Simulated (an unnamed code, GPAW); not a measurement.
# Al2S2 under honeycomb GeS, AB in an electric field, part 3 of 3

How does Al2S2 under honeycomb GeS, AB screen a perpendicular field?

GPAW 26.7.0 and the unnamed code; unnamed-code plane waves; layer without images along its normal, relaxation of atoms and in-plane cell, with D3(BJ) dispersion (the session's first sound run).

So far. Step 8 (Field on): The dipole is now 0.102 e Å, against 0.042 in the run without a field.

## (9) In a field (continued)

Level of this step: GPAW, PAW setups; slab in vacuum (GPAW).

The electrostatic potential energy of an electron (without an applied field's), less the Fermi level, planar mean oscillates, so the rows of the table below give means over windows of 1 Å about each position, cut where the curve ends. Its maxima inside the range that stand out by 2 % of the span (Å: eV): 1.8: 6.11, 8.6: -8.34, 10.4: 2.31, 12.1: -9.05, 14.3: 4.19, 16.5: -7.15. Its minima: 8.0: -15.5, 9.0: -9.93, 11.8: -10.4, 12.7: -16.6, 15.9: -16.1, 17.2: -15.6.

The electrostatic potential energy of an electron (without an applied field's), less the Fermi level, planar mean by z; means over each step:

z (Å), electrostatic potential energy of an electron (without an applied field's), less the Fermi level, planar mean (eV) and a bar from the least value:
```
        0        5.6 #############################
        1        6.1 ##############################
        2        6.1 ##############################
        3        6.1 ##############################
        4        6.1 ##############################
        5        6.1 ##############################
        6        6.0 ##############################
        7        3.3 #########################
        8      -11.1 #
        9       -8.6 ######
       10        0.1 ####################
       11       -2.4 ################
       12      -10.1 ###
       13       -9.5 ####
       14        3.4 #########################
       15        0.7 #####################
       16      -11.7 
       17      -11.9 
       18       -2.5 ################
       19        2.9 #########################
       20        3.4 #########################
       21        3.4 #########################
       22        3.4 #########################
       23        3.4 #########################
       24        3.4 #########################
       25        3.6 ##########################
```

The dipole is now 0.162 e Å, against 0.042 in the run without a field.

## (10) In a field

Input file run.py:

```python
import json
import numpy as np
from ase import Atoms
from gpaw import GPAW, PW
from gpaw.external import ConstantElectricField

slab = Atoms(
    ['S', 'Al', 'Al', 'S', 'S', 'Ge'],
    positions=[
        [-0.00000, 2.03304, 8.00000],
        [-0.00000, 0.00000, 9.08814],
        [-0.00000, 0.00000, 11.66569],
        [-0.00000, 2.03304, 12.75050],
        [-0.00000, 0.00000, 15.86377],
        [1.76066, 1.01652, 17.20658]],
    cell=[[3.52133, -0.0, 0.0], [-1.76066, 3.04956, -0.0], [0.0, -0.0, 25.2066]],
    pbc=[True, True, False])

slab.calc = GPAW(mode=PW(400), xc='PBE', kpts={'size': (9, 9, 1), 'gamma': True},
                 occupations={'name': 'fermi-dirac', 'width': 0.05}, nbands='200%',
                 convergence={'density': 1e-05}, maxiter=200,
                 poissonsolver={'dipolelayer': 'xy'},
                 external=ConstantElectricField(0.3, [0, 0, 1]),
                 symmetry={'tolerance': 1e-3}, txt='slab.txt')
result = {}
energy = slab.get_potential_energy()
fermi = slab.calc.get_fermi_level()
v = slab.calc.get_electrostatic_potential().mean((0, 1)) - fermi
n = slab.calc.get_pseudo_density().mean((0, 1))
L = slab.cell[2, 2]
z = np.arange(len(v)) * L / len(v)
low, high = slab.positions[:, 2].min(), slab.positions[:, 2].max()
below, above = np.interp([low - 5.8, high + 5.8], z, v)
slopes = [np.interp(x, z, np.gradient(v, z)) for x in (low - 5.8, high + 5.8)]
eps = np.array([[slab.calc.get_eigenvalues(k, s) for k in range(len(slab.calc.get_ibz_k_points()))]
                for s in range(slab.calc.get_number_of_spins())]) - fermi
top, bottom = eps[eps < 0].max(), eps[eps > 0].min()
dipole = slab.get_dipole_moment()[2]
print(f'energy {energy:.4f} eV, Fermi level {fermi:.4f} eV, dipole {dipole:.5f} e A')
print(f'potential 5.8 A off the faces, from the Fermi level: lower {below:.4f} eV, upper {above:.4f} eV')
print(f'slope of the potential there: lower {slopes[0]:.5f}, upper {slopes[1]:.5f} eV/A')
print(f'nearest levels on the mesh: {top:.4f} and {bottom:.4f} eV')
print('magnetic moment', round(slab.get_magnetic_moment(), 3))
result.update(energy=energy, fermi=fermi, dipole=dipole, below=below, above=above, slopes=slopes, edges=[top, bottom],
              z=z.tolist(), v=v.tolist(), n=n.tolist(), positions=slab.positions.tolist(),
              forces=slab.get_forces(apply_constraint=False).tolist(), moments=slab.get_magnetic_moments().tolist())
json.dump(result, open('result.json', 'w'))
```

Run with:

```
> OMP_NUM_THREADS=1 OPENBLAS_NUM_THREADS=1 python run.py
```

Log:

```text
energy -28.1408 eV, Fermi level -0.0501 eV, dipole 0.22147 e A
potential 5.8 A off the faces, from the Fermi level: lower 6.6090 eV, upper 2.8760 eV
slope of the potential there: lower -0.00018, upper 0.00003 eV/A
nearest levels on the mesh: -0.8744 and 0.8191 eV
magnetic moment 0.0
```

The electrostatic potential energy of an electron (without an applied field's), less the Fermi level, planar mean oscillates, so the rows of the table below give means over windows of 1 Å about each position, cut where the curve ends. Its maxima inside the range that stand out by 2 % of the span (Å: eV): 2.0: 6.61, 8.6: -8.02, 10.4: 2.48, 12.1: -9.02, 14.3: 4.04, 16.5: -7.46. Its minima: 8.0: -15.1, 9.0: -9.64, 11.8: -10.3, 12.7: -16.6, 15.9: -16.3, 17.2: -16.0.

Table of electrostatic potential energy of an electron (without an applied field's), less the Fermi level, planar mean by z; means over each step:

| z (Å) | electrostatic potential energy of an electron (without an applied field's), less the Fermi level, planar mean (eV) |
| --- | --- |
| 0 | 5.91 |
| 1 | 6.61 |
| 2 | 6.61 |
| 3 | 6.61 |
| 4 | 6.61 |
| 5 | 6.60 |
| 6 | 6.47 |
| 7 | 3.72 |
| 8 | -10.7 |
| 9 | -8.29 |
| 10 | 0.303 |
| 11 | -2.27 |
| 12 | -10.0 |
| 13 | -9.56 |
| 14 | 3.25 |
| 15 | 0.504 |
| 16 | -12.0 |
| 17 | -12.3 |
| 18 | -2.94 |
| 19 | 2.44 |
| 20 | 2.85 |
| 21 | 2.87 |
| 22 | 2.88 |
| 23 | 2.88 |
| 24 | 2.88 |
| 25 | 3.18 |

The dipole is now 0.221 e Å, against 0.042 in the run without a field.

## (11) The series

The members are put on one axis.

This step: induced dipole against applied field (GPAW 26.7.0).

Dipole along the normal against field:

| field (V/Å) | dipole along the normal (e·Å) |
| --- | --- |
| -0.200 | -0.0789 |
| -0.100 | -0.0186 |
| -0.050 | 0.0115 |
| 0.000 | 0.0423 |
| 0.050 | 0.0715 |
| 0.100 | 0.102 |
| 0.200 | 0.162 |
| 0.300 | 0.221 |

## (12) What came out

| Item | Value |
| --- | --- |
| work function, upper and lower face (Fermi level placed in the gap by the smearing) | 4.419 and 5.118 eV |
| ionisation energy from the upper face (highest filled level on the mesh) | 5.38 eV |
| electron affinity from the upper face (lowest empty Kohn-Sham level on the mesh) | 3.49 eV |
| dipole along the normal | 0.0423 e Å |
| induced dipole per field | 0.601 e Å per V/Å |
| out-of-plane polarisability per area, α/(ε0 A) | 10.1 Å |

What this shows: The field induces 0.601 e Å per V/Å, a polarisable thickness α/(ε0 A) of 10.1 Å beside 9.21 Å between the outermost nuclei. A perfect conductor would give the distance between its two image planes; a dielectric of thickness t gives t(1 - 1/ε). The two faces differ by 0.70 eV, the step that the slab's dipole makes (e p/(ε0 A) gives 0.71 eV), so the dipole layer is needed. The levels nearest the Fermi level on the mesh lie 1.89 eV apart, so the slab is gapped there: the smearing puts the Fermi level inside the gap, and from either face the ionisation energy is the work function plus 0.96 eV. Both are Kohn-Sham levels on the mesh, and semilocal gaps are too small, so the affinity tends to come out too large and the ionisation energy too small. The induced dipole is linear in the field over this range. The layers' spacing was relaxed with a D3(BJ) dispersion term, which the later single points do not need. The two layers were forced onto one 1×1 cell, so each is strained from its own lattice constant, in some pairs by much; the numbers describe this forced stack. The layer's cell and atoms come from the relaxation; spin-orbit coupling and temperature are left out.

[Logs are printed without paths, hosts, clocks, repeated set-up lines and the standing remarks that a program may print on its own settings, such as how far it seeks lower states.]

[Hosts, paths, dates, database ids (printed as entryN), source tags and the programs' standing remarks are cut or masked in the printed files.]
